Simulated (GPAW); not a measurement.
# The basis that the transmission of a Ti chain with two Mg atoms in line needs, part 2 of 2

Aim: T(E), conductance and thermopower of a Ti chain with two Mg atoms in line, and what cheaper settings cost in accuracy.

GPAW 26.7.0; GPAW LCAO, PAW setups; Landauer transmission from Green's functions with principal layers (ASE), zero bias.

So far, transmission at the Fermi level (one spin): step 2 (double-zeta polarised basis, PBE, GPAW) 0.960; step 3 (basis szp(dzp), PBE, GPAW) 0.944; step 4 (basis sz(dzp), PBE, GPAW) 0.942; step 5 (RPBE) 0.941.

**8. Temperature 30, SCF mesh 1×1×1, k-points along the lead 2**

Temperature enters only through the Fermi window. The SCF mesh sets the Fermi level of the repeated cell. The lead's own mesh along the current sets its density and potential; where the lead is aligned to the junction's end layer, a rigid shift drops out.

This step: GPAW LCAO, PAW setups; Landauer transmission from Green's functions with principal layers (ASE), zero bias (GPAW 26.7.0).

run.py reads:

```python
import json
import numpy as np
from ase import Atoms
from ase.transport.calculators import TransportCalculator
from gpaw import GPAW, FermiDirac
from gpaw.lcao.tools import get_lcao_hamiltonian
from scipy.linalg import eigh

# The junction with lead layers at both ends, along the third cell vector
device = Atoms(
    ['Ti', 'Ti', 'Ti', 'Ti', 'Ti', 'Ti', 'Ti', 'Mg', 'Mg', 'Ti', 'Ti', 'Ti', 'Ti', 'Ti', 'Ti', 'Ti'],
    positions=[
        [4.50000, 4.50000, 1.15000],
        [4.50000, 4.50000, 3.45000],
        [4.50000, 4.50000, 5.75000],
        [4.50000, 4.50000, 8.05000],
        [4.50000, 4.50000, 10.35000],
        [4.50000, 4.50000, 12.65000],
        [4.50000, 4.50000, 14.95000],
        [4.50000, 4.50000, 17.57930],
        [4.50000, 4.50000, 20.57930],
        [4.50000, 4.50000, 23.20860],
        [4.50000, 4.50000, 25.50860],
        [4.50000, 4.50000, 27.80860],
        [4.50000, 4.50000, 30.10860],
        [4.50000, 4.50000, 32.40860],
        [4.50000, 4.50000, 34.70860],
        [4.50000, 4.50000, 37.00860]],
    cell=[[9.0, 0.0, 0.0], [0.0, 9.0, 0.0], [0.0, 0.0, 38.1586]],
    pbc=True)

# One principal layer of the lead: the first 5 atoms of the device
lead = Atoms(
    ['Ti', 'Ti', 'Ti', 'Ti', 'Ti'],
    positions=[
        [4.50000, 4.50000, 1.15000],
        [4.50000, 4.50000, 3.45000],
        [4.50000, 4.50000, 5.75000],
        [4.50000, 4.50000, 8.05000],
        [4.50000, 4.50000, 10.35000]],
    cell=[[9.0, 0.0, 0.0], [0.0, 9.0, 0.0], [0.0, 0.0, 11.5]],
    pbc=True)

settings = dict(mode='lcao', basis='dzp', xc='PBE', h=0.2,
                occupations=FermiDirac(0.1), maxiter=250,
                mixer=dict(beta=0.1, nmaxold=8, weight=100.0),
                convergence=dict(density=0.0001))
energies = np.arange(-3, 3 + 1e-9, 0.075)
eta = 0.0001
n1, n2 = 1, 1
# k and -k transmit alike, so half of the mesh across the current serves
mesh = [(i, j) for i in range(n1) for j in range(n2) if (i, j) <= (-i % n1, -j % n2)]
weights = np.array([1 if (i, j) == (-i % n1, -j % n2) else 2 for i, j in mesh]) / (n1 * n2)

# [... helper functions left out ...]
fermi_lead = ground_state(lead, (1, 1, 2), 'lead.txt')
fermi_device = ground_state(device, (1, 1, 1), 'device.txt')
# [... loop over the mesh left out, but for ...]
        # Shift the lead onto the potential of the device's first layer
        shift = ((H[:, 0, 0] - H0[:, 0, 0]) / S0[0, 0]).real.mean()
# [...]
kT = 8.617333e-5 * 30
bias = [0.1, 0.2, 0.5, 1.0, 1.5, 2.0]
# [... integrals and printing left out ...]
```

On the command line:

```console
$ OMP_NUM_THREADS=1 OPENBLAS_NUM_THREADS=1 python run.py
```

What it wrote:

```text
basis functions: device 444, principal layer 145
Fermi level: lead -1.7939 eV, device -1.9467 eV; lead shifted by 0.0135 eV
largest coupling past the next layer 1.94e-07 eV, largest misfit of the first layer 0.103 eV
  E-E_F (eV)   T (one spin)  [channel counts left out]
    -3.000    7.0325e-10
    -2.925    6.9333e-10
    -2.850    7.9274e-10
    -2.775    5.7022e-07
    -2.700    6.6252e-01
    -2.625    3.2402e-01
    -2.550    3.5082e-01
    -2.475    4.4963e-01
    -2.400    5.5412e-01
    -2.325    6.1231e-01
    -2.250    6.2569e-01
    -2.175    6.0452e-01
    -2.100    5.7794e-01
    -2.025    5.6298e-01
    -1.950    5.6707e-01
    -1.875    5.9098e-01
[...]
2.475    5.3395e-01
     2.550    5.4419e-01
     2.625    5.4892e-01
     2.700    5.4440e-01
     2.775    8.0583e-01
     2.850    7.1020e-01
     2.925    6.3641e-01
     3.000    5.7482e-01
conductance at 30 K: 0.96795 G0 a cell; thermopower 0.05165 uV/K
current from the zero-bias T(E) at 0.1 V: 7.5023 uA
current from the zero-bias T(E) at 0.2 V: 15.013 uA
current from the zero-bias T(E) at 0.5 V: 37.808 uA
current from the zero-bias T(E) at 1.0 V: 84.312 uA
current from the zero-bias T(E) at 1.5 V: 132.67 uA
current from the zero-bias T(E) at 2.0 V: 163.8 uA
```

Wall time 2.1 min (1 thread of Arm Neoverse V2, shared host); peak memory 1.4 GiB.

The run finished with changed settings (temperature = 30, scf_mesh = [1, 1, 1] and lead_nz = 2); it serves as a test.

The two runs compared:

```tsv
quantity	this run	sound run	difference
conductance (G₀)	0.96795	0.96263	0.00532
largest coupling past the next principal layer (eV)	1.936e-7	1.944e-7	-7.8e-10
largest misfit of the first principal layer (eV)	0.10344	0.032196	0.0712
shift that aligns the lead (eV)	0.013497	-8.076e-4	0.0143
transmission at the Fermi level (one spin)	0.96789	0.96047	0.00742
```

The two runs differ clearly in the largest misfit of the first principal layer: 0.103 eV against 0.0322 eV.

**9. Another change of settings**

A last run, with other settings again.

Changes to run.py since step 8:

```diff
@@ -43,4 +43,4 @@
 
-settings = dict(mode='lcao', basis='dzp', xc='PBE', h=0.2,
-                occupations=FermiDirac(0.1), maxiter=250,
+settings = dict(mode='lcao', basis='dzp', xc='pbe96', h=0.2,
+                occupations=FermiDirac(0.1), maxiter=60,
                 mixer=dict(beta=0.1, nmaxold=8, weight=100.0),
@@ -55,4 +55,4 @@
 # [... helper functions left out ...]
-fermi_lead = ground_state(lead, (1, 1, 2), 'lead.txt')
-fermi_device = ground_state(device, (1, 1, 1), 'device.txt')
+fermi_lead = ground_state(lead, (1, 1, 10), 'lead.txt')
+fermi_device = ground_state(device, (1, 1, 2), 'device.txt')
 # [... loop over the mesh left out, but for ...]
@@ -61,3 +61,3 @@
 # [...]
-kT = 8.617333e-5 * 30
+kT = 8.617333e-5 * 500
 bias = [0.1, 0.2, 0.5, 1.0, 1.5, 2.0]
```

What it wrote:

```text
NameError: Unknown functional: pbe96.
```

It took 0.58 s on 1 thread; peak memory 0.1 GiB.

The program refused the input before any cycle.

The program's message: “NameError: Unknown functional: pbe96.”

The change that led to it: xc = "pbe96".

**10. Summary of results**

```
conductance                                        : 0.963 G₀
transmission at the Fermi level, mean of the spins : 0.960
```

In the dzp basis the junction conducts 0.963 G₀ at 500 K, with T = 0.960 a spin at the Fermi level; the sz basis reaches that conductance within 10 %. At the Fermi level the three most open eigenchannels pass 0.92, 0.020 and 0.020. Measured against the first run (dzp), the nearest curve is that of dzp-RPBE (r.m.s. 0.041) and the farthest that of sz (0.29). Over the compared runs wall time goes from 86 s (sz) to 182 s (dzp-RPBE), on a shared host. The geometry was built from estimated bond lengths and not relaxed, so the numbers describe this model structure. The run had no spin polarisation, so a magnetic state, which chains and small molecules with open shells often have, wasn't tested. An evenly spaced straight chain is an idealisation: free chains tend to dimerise, zigzag or, where a band edge lies near the Fermi level, turn magnetic. The currents use the zero-bias T(E) throughout, which holds only while the bias is small against the distance to the nearest feature. The thermopower isn't quoted: it samples T(E) farther from the Fermi level than the conductance does, and the energy grid wasn't tested for it.

[Logs are printed without paths, hosts, clocks, repeated set-up lines and the standing remarks that a program may print on its own settings, such as how far it seeks lower states.]

[Hosts, paths, dates, database ids (printed as entryN), source tags and the programs' standing remarks are cut or masked in the printed files.]
